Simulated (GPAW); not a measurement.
Planning a run of GPAW 26.7.0 on P (puckered monolayer). The input:

```python
import json
import numpy as np
from gpaw.mpi import world
from gpaw.response.g0w0 import G0W0

gw = G0W0('full.gpw',
    filename='gw',
    kpts=[0],
    bands=(8, 12),
    ecut=80.0,
    truncation='2D',
    integrate_gamma='sphere',
    q0_correction=True,
    frequencies={'type': 'nonlinear', 'domega0': 0.15, 'omega2': 15.0},
    eta=0.1,
    nblocksmax=True,
    ecut_extrapolation=True)
gw.calculate()
res = {mode: {k: v for k, v in r.items() if k != 'sigma_eskwn'}
       for mode, r in gw.all_results.items()}

if world.rank == 0:
    with open('result.json', 'w') as f:
        json.dump(res, f, default=lambda x: x.tolist())
```

```sh
mpirun -n 16 gpaw python run.py
```

The stored states that it reads are on a 6×8×1 mesh. The cell holds 4 atoms: 4 P. Cell: a = 4.363 Å, b = 3.278 Å, c = 13.000 Å, α = 90.0°, β = 90.0°, γ = 90.0°. Vacuum lies along c.

**Question.** How long will it take on 16 MPI ranks of Arm Neoverse V2, shared host, and how much memory?

It took 4.2 min; on shared hardware allow 2.1 min to 8.3 min. Peak host memory was 5.5 GiB.

The screening grows as filled bands × empty bands × pairs of k points, times the square of the screening basis for the matrix.

[Paths, hosts, dates, memory and timing lines, banners, echoed tables and standing remarks are left out of the program output.]

[Logs are printed without paths, hosts, clocks, repeated set-up lines and the standing remarks that a program may print on its own settings, such as how far it seeks lower states.]

[Runs of the session that timed out or met a known fault of the program may be left out.]

[Hosts, paths, dates, database ids (printed as entryN), source tags and the programs' standing remarks are cut or masked in the printed files.]
